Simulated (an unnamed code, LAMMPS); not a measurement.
# An extra electron or hole in a frame of ionic liquid triethylsulfonium TFSI- with water from 300 K (120 atoms), part 2 of 5

Aim: add and remove one electron in a frame of ionic liquid triethylsulfonium TFSI- with water from 300 K (120 atoms), with atoms held and relaxed, and read trapping energy and localisation.

unnamed code; Kohn-Sham DFT, PBE+D4, PAW (set soft_2), plane waves.

The cell: 24 C, 9 S, 51 H, 3 N, 15 O and 18 F. The network of contacts between molecules at the start is that of the classical potential that made the cell. Only the Γ point is sampled, in a cell whose shortest periodic width is 11 Å. The liquid is relaxed first.

So far. Step 2 (Single point at the start): The r.m.s. force at the start is 1.0 eV/Å.

### Step 3. Relaxation

With the cell held, the atoms are moved downhill towards a nearby minimum.

Contents of input.yaml:

```yaml
crystal:
  lattice:
    - [11.27934, 0.0, 0.0]
    - [0.0, 11.27934, 0.0]
    - [0.0, 0.0, 11.27934]
  atoms:
    [... the 120 atom lines of step 2 ...]
kpoints:
  mp_grid: { grid: [1, 1, 1] }
hamiltonian:
  xc: pbe
  dispersion: d4
scf:
  occupations: { method: fermi_dirac, width: 0.05 }
output:
  forces: true
relax:
  f_tol: 0.06
  max_steps: 150
```

Run with:

```console
> dft run input.yaml --threads 4 --pin off --max-ram 8192MiB --backend cpu --events-out ev --progress --plain --runs-dir out
```

Numbers of over 12 decimals in the logs are rounded to 6 here.

Output:

```text
[...]
Crystal: 120 atoms, lattice volume = 1434.997 Å³
Basis set: ecut = 420 eV, 28113 PW (Γ), exchange–correlation on 160×160×160 points (8 copies of the dense FFT grid, shifted against one another)
Bands: 336, of which v1, the nominal top of the filled ones, is band 216 counted from 1 (215 counted from 0)
Symmetry: 1 space group operations
[...]
k-points: 1
[...]
SCF iter   1: F=—  HF=-39151.486064 eV  |F-HF|=—  |Δ(HF+E_count)|=         —  Δρ=6.16e-3  dr2=9.65e-1  ethr=1.77e-3  ⟨swp⟩=6.0  Hψ=1583  notcnv=0  defer=37
[...]
SCF iter   6: F=—  HF=-39151.156951 eV  |F-HF|=—  |Δ(HF+E_count)|=   5.42e-4  Δρ=1.44e-4  dr2=3.43e-4  ethr=6.55e-7  ⟨swp⟩=2.0  Hψ=421  notcnv=0  defer=113
SCF iter   7: F=-39151.156923 eV  HF=-39151.156936 eV  |F-HF|=1.32e-5  |Δ(HF+E_count)|=   1.48e-5  Δρ=5.46e-5  dr2=4.73e-5  ethr=2.08e-8  ⟨swp⟩=3.0  Hψ=1001  notcnv=0
SCF 1 converged in 7 iterations: F = -39151.156923 eV  dr2 = 4.73e-5
[...]
relax step   1: F+E_penalty+E_count = -39151.15692254 eV  Δ(F+E_penalty+E_count) = +0.000e0 eV  max|allowed force component| = 3.991e0 eV/Å  Δτ_max = 0.0000 Å  (7 SCF iters, dr2 threshold 9.00e-5 eV, accepted)
[...]
relax step   2: F+E_penalty+E_count = -39155.88307024 eV  Δ(F+E_penalty+E_count) = -4.726e0 eV  max|allowed force component| = 2.347e0 eV/Å  Δτ_max = 0.1905 Å  (7 SCF iters, dr2 threshold 1.00e-4 eV, accepted)
[...]
relax step   3: F+E_penalty+E_count = -39157.25054652 eV  Δ(F+E_penalty+E_count) = -1.367e0 eV  max|allowed force component| = 1.806e0 eV/Å  Δτ_max = 0.1912 Å  (7 SCF iters, dr2 threshold 1.00e-4 eV, accepted)
relax step   4: F+E_penalty+E_count = -39157.71676744 eV  Δ(F+E_penalty+E_count) = -4.662e-1 eV  max|allowed force component| = 1.333e0 eV/Å  Δτ_max = 0.1945 Å  (7 SCF iters, dr2 threshold 1.00e-4 eV, accepted)
relax step   5: F+E_penalty+E_count = -39158.01735292 eV  Δ(F+E_penalty+E_count) = -3.006e-1 eV  max|allowed force component| = 1.292e0 eV/Å  Δτ_max = 0.1966 Å  (7 SCF iters, dr2 threshold 1.00e-4 eV, accepted)
relax step   6: F+E_penalty+E_count = -39158.19943674 eV  Δ(F+E_penalty+E_count) = -1.821e-1 eV  max|allowed force component| = 9.539e-1 eV/Å  Δτ_max = 0.2000 Å  (7 SCF iters, dr2 threshold 1.00e-4 eV, accepted)
relax step   7: F+E_penalty+E_count = -39158.31755353 eV  Δ(F+E_penalty+E_count) = -1.181e-1 eV  max|allowed force component| = 1.062e0 eV/Å  Δτ_max = 0.1929 Å  (6 SCF iters, dr2 threshold 1.00e-4 eV, accepted)
relax step   8: F+E_penalty+E_count = -39158.40266825 eV  Δ(F+E_penalty+E_count) = -8.511e-2 eV  max|allowed force component| = 9.393e-1 eV/Å  Δτ_max = 0.1926 Å  (6 SCF iters, dr2 threshold 1.00e-4 eV, accepted)
relax step   9: F+E_penalty+E_count = -39158.46574125 eV  Δ(F+E_penalty+E_count) = -6.307e-2 eV  max|allowed force component| = 9.063e-1 eV/Å  Δτ_max = 0.1952 Å  (6 SCF iters, dr2 threshold 1.00e-4 eV, accepted)
relax step  10: F+E_penalty+E_count = -39158.54611802 eV  Δ(F+E_penalty+E_count) = -8.038e-2 eV  max|allowed force component| = 6.420e-1 eV/Å  Δτ_max = 0.2000 Å  (6 SCF iters, dr2 threshold 1.00e-4 eV, accepted)
relax step  11: F+E_penalty+E_count = -39158.59616572 eV  Δ(F+E_penalty+E_count) = -5.005e-2 eV  max|allowed force component| = 1.053e0 eV/Å  Δτ_max = 0.1929 Å  (6 SCF iters, dr2 threshold 1.00e-4 eV, accepted)
relax step  12: F+E_penalty+E_count = -39158.67900594 eV  Δ(F+E_penalty+E_count) = -8.284e-2 eV  max|allowed force component| = 2.714e-1 eV/Å  Δτ_max = 0.2000 Å  (7 SCF iters, dr2 threshold 1.00e-4 eV, accepted)
relax step  13: F+E_penalty+E_count = -39158.72864571 eV  Δ(F+E_penalty+E_count) = -4.964e-2 eV  max|allowed force component| = 5.689e-1 eV/Å  Δτ_max = 0.1956 Å  (8 SCF iters, dr2 threshold 4.89e-6 eV, accepted)
relax step  14: F+E_penalty+E_count = -39158.77269569 eV  Δ(F+E_penalty+E_count) = -4.405e-2 eV  max|allowed force component| = 3.778e-1 eV/Å  Δτ_max = 0.1957 Å  (7 SCF iters, dr2 threshold 2.15e-5 eV, accepted)
relax step  15: F+E_penalty+E_count = -39158.80669545 eV  Δ(F+E_penalty+E_count) = -3.400e-2 eV  max|allowed force component| = 3.454e-1 eV/Å  Δτ_max = 0.1992 Å  (6 SCF iters, dr2 threshold 6.29e-5 eV, accepted)
relax step  16: F+E_penalty+E_count = -39158.83249800 eV  Δ(F+E_penalty+E_count) = -2.580e-2 eV  max|allowed force component| = 3.232e-1 eV/Å  Δτ_max = 0.1918 Å  (6 SCF iters, dr2 threshold 5.26e-5 eV, accepted)
relax step  17: F+E_penalty+E_count = -39158.84992352 eV  Δ(F+E_penalty+E_count) = -1.743e-2 eV  max|allowed force component| = 3.077e-1 eV/Å  Δτ_max = 0.1417 Å  (6 SCF iters, dr2 threshold 8.73e-5 eV, accepted)
relax step  18: F+E_penalty+E_count = -39158.85729592 eV  Δ(F+E_penalty+E_count) = -7.372e-3 eV  max|allowed force component| = 8.885e-1 eV/Å  Δτ_max = 0.1699 Å  (7 SCF iters, dr2 threshold 8.29e-5 eV, accepted)
[...]
relax step  22: F+E_penalty+E_count = -39158.93811919 eV  Δ(F+E_penalty+E_count) = -3.766e-2 eV  max|allowed force component| = 2.770e-1 eV/Å  Δτ_max = 0.0972 Å  (10 SCF iters, accepted)
relax step  23: F+E_penalty+E_count = -39158.94917525 eV  Δ(F+E_penalty+E_count) = -1.106e-2 eV  max|allowed force component| = 5.878e-1 eV/Å  Δτ_max = 0.0987 Å  (7 SCF iters, dr2 threshold 8.54e-6 eV, accepted)
relax step  24: F+E_penalty+E_count = -39158.95921074 eV  Δ(F+E_penalty+E_count) = -1.004e-2 eV  max|allowed force component| = 9.155e-1 eV/Å  Δτ_max = 0.1470 Å  (6 SCF iters, dr2 threshold 1.00e-4 eV, accepted)
relax step  25: F+E_penalty+E_count = -39158.98263938 eV  Δ(F+E_penalty+E_count) = -2.343e-2 eV  max|allowed force component| = 3.473e-1 eV/Å  Δτ_max = 0.0614 Å  (5 SCF iters, dr2 threshold 1.00e-4 eV, accepted)
relax step  26: F+E_penalty+E_count = -39159.00801616 eV  Δ(F+E_penalty+E_count) = -2.538e-2 eV  max|allowed force component| = 4.685e-1 eV/Å  Δτ_max = 0.1950 Å  (7 SCF iters, dr2 threshold 1.73e-5 eV, accepted)
[...]
relax step  42: F+E_penalty+E_count = -39159.35132146 eV  Δ(F+E_penalty+E_count) = +8.928e-3 eV  max|allowed force component| = 6.023e-1 eV/Å  Δτ_max = 0.1613 Å  (6 SCF iters, dr2 threshold 1.00e-4 eV, rejected (line search))
relax step  43: F+E_penalty+E_count = -39159.38016543 eV  Δ(F+E_penalty+E_count) = -1.992e-2 eV  max|allowed force component| = 8.148e-2 eV/Å  Δτ_max = 0.0806 Å  (9 SCF iters, accepted)
relax step  44: F+E_penalty+E_count = -39159.37989863 eV  Δ(F+E_penalty+E_count) = +2.668e-4 eV  max|allowed force component| = 1.197e-1 eV/Å  Δτ_max = 0.1000 Å  (9 SCF iters, rejected (line search))
relax step  45: F+E_penalty+E_count = -39159.38808138 eV  Δ(F+E_penalty+E_count) = -7.916e-3 eV  max|allowed force component| = 3.404e-2 eV/Å  Δτ_max = 0.0481 Å  (9 SCF iters, accepted)
relax step  46: F+E_penalty+E_count = -39159.39245113 eV  Δ(F+E_penalty+E_count) = -4.370e-3 eV  max|allowed force component| = 3.654e-2 eV/Å  Δτ_max = 0.0490 Å  (9 SCF iters, accepted)
relax step  47: F+E_penalty+E_count = -39159.39568744 eV  Δ(F+E_penalty+E_count) = -3.236e-3 eV  max|allowed force component| = 5.355e-2 eV/Å  Δτ_max = 0.0732 Å  (9 SCF iters, accepted)
relax step  48: F+E_penalty+E_count = -39159.39374060 eV  Δ(F+E_penalty+E_count) = +1.947e-3 eV  max|allowed force component| = 3.542e-1 eV/Å  Δτ_max = 0.1081 Å  (9 SCF iters, rejected (line search))
relax step  49: F+E_penalty+E_count = -39159.39787357 eV  Δ(F+E_penalty+E_count) = -2.186e-3 eV  max|allowed force component| = 1.780e-1 eV/Å  Δτ_max = 0.0522 Å  (9 SCF iters, accepted)
[...]
relax step  52: F+E_penalty+E_count = -39159.40214973 eV  Δ(F+E_penalty+E_count) = -1.573e-3 eV  max|allowed force component| = 1.292e-1 eV/Å  Δτ_max = 0.0305 Å  (5 SCF iters, dr2 threshold 2.01e-5 eV, accepted)
relax step  53: F+E_penalty+E_count = -39159.40471531 eV  Δ(F+E_penalty+E_count) = -2.566e-3 eV  max|allowed force component| = 2.008e-1 eV/Å  Δτ_max = 0.0653 Å  (6 SCF iters, dr2 threshold 1.16e-5 eV, accepted)
relax step  54: F+E_penalty+E_count = -39159.40581925 eV  Δ(F+E_penalty+E_count) = -1.104e-3 eV  max|allowed force component| = 2.148e-1 eV/Å  Δτ_max = 0.0569 Å  (6 SCF iters, dr2 threshold 2.81e-5 eV, accepted)
relax step  55: F+E_penalty+E_count = -39159.40755838 eV  Δ(F+E_penalty+E_count) = -1.739e-3 eV  max|allowed force component| = 1.480e-1 eV/Å  Δτ_max = 0.0807 Å  (6 SCF iters, dr2 threshold 4.62e-5 eV, accepted)
relax step  56: F+E_penalty+E_count = -39159.40955245 eV  Δ(F+E_penalty+E_count) = -1.994e-3 eV  max|allowed force component| = 9.614e-2 eV/Å  Δτ_max = 0.0981 Å  (7 SCF iters, dr2 threshold 1.04e-5 eV, accepted)
relax step  57: F+E_penalty+E_count = -39159.41240485 eV  Δ(F+E_penalty+E_count) = -2.852e-3 eV  max|allowed force component| = 1.140e-1 eV/Å  Δτ_max = 0.0891 Å  (7 SCF iters, dr2 threshold 3.90e-6 eV, accepted)
relax step  58: F+E_penalty+E_count = -39159.41570058 eV  Δ(F+E_penalty+E_count) = -3.296e-3 eV  max|allowed force component| = 3.584e-1 eV/Å  Δτ_max = 0.1932 Å  (8 SCF iters, dr2 threshold 5.49e-6 eV, accepted)
relax step  59: F+E_penalty+E_count = -39159.41551708 eV  Δ(F+E_penalty+E_count) = +1.835e-4 eV  max|allowed force component| = 5.389e-1 eV/Å  Δτ_max = 0.1160 Å  (6 SCF iters, dr2 threshold 1.00e-4 eV, rejected (line search))
relax step  60: F+E_penalty+E_count = -39159.41570148 eV  Δ(F+E_penalty+E_count) = -9.070e-7 eV  max|allowed force component| = 3.588e-1 eV/Å  Δτ_max = 0.0000 Å  (9 SCF iters, accepted)
relax step  61: F+E_penalty+E_count = -39159.41572786 eV  Δ(F+E_penalty+E_count) = -2.638e-5 eV  max|allowed force component| = 5.323e-1 eV/Å  Δτ_max = 0.1108 Å  (6 SCF iters, dr2 threshold 1.00e-4 eV, accepted)
relax step  62: F+E_penalty+E_count = -39159.41225997 eV  Δ(F+E_penalty+E_count) = +3.468e-3 eV  max|allowed force component| = 6.864e-1 eV/Å  Δτ_max = 0.1445 Å  (5 SCF iters, dr2 threshold 1.00e-4 eV, rejected (line search))
[...]
relax step  63: F+E_penalty+E_count = -39159.42835313 eV  Δ(F+E_penalty+E_count) = -1.263e-2 eV  max|allowed force component| = 4.576e-2 eV/Å  Δτ_max = 0.0722 Å  (9 SCF iters, accepted)
SCF converged after 9 iterations
Free energy (F): -39159.428353 eV
[...]
Internal energy: -39159.428353 eV  (E = F + TS)
E sigma→0 (E₀):  -39159.428353 eV
Fermi energy:    1.946250 eV
[...]
Σ components = -39159.428353   (vs F -39159.428353, Δ=0.00e0)
--- Forces (eV/Å), atoms counted from 1 ---
  atom   1  C     -0.00079462    -0.00097585     0.00683530
  atom   2  C     -0.00200791     0.00591512     0.00416346
  atom   3  S     -0.01078958     0.00384279    -0.00503728
  atom   4  C      0.01279086     0.00623222     0.00736144
[...]
atom 120  H      0.01842335    -0.00352230     0.03035772
  max |Σ_I F_I| component: 2.71e-5 eV/Å
--- Relaxed structure (63 steps of the walk, 57 accepted, 0 SCFs on fresh bases) ---
  F+E_penalty+E_count = -39159.42835313 eV   max|allowed force component| = 4.576e-2 eV/Å
  atoms:
    - { symbol: C, position: [0.502918, 0.641543, 0.800208] }
    - { symbol: C, position: [0.436419, 0.758557, 0.807651] }
    - { symbol: S, position: [0.279931, 0.740011, 0.773952] }
    - { symbol: C, position: [0.222308, 0.681523, 0.913361] }
[...]
- { symbol: H, position: [1.003396, 0.181594, 0.668004] }
```

Elapsed: 6.9 min, on 4 threads of AMD EPYC 9R14 (Zen 4), shared host; peak memory 1.8 GiB; 25 min of CPU time.

The relaxation converged after 63 steps, 8.27 eV below its start, with a largest force component of 0.046 eV/Å.

(Part 2 of 5 ends here.)

[Logs are printed without paths, hosts, clocks, repeated set-up lines and the standing remarks that a program may print on its own settings, such as how far it seeks lower states.]

[Hosts, paths, dates, database ids (printed as entryN), source tags and the programs' standing remarks are cut or masked in the printed files.]
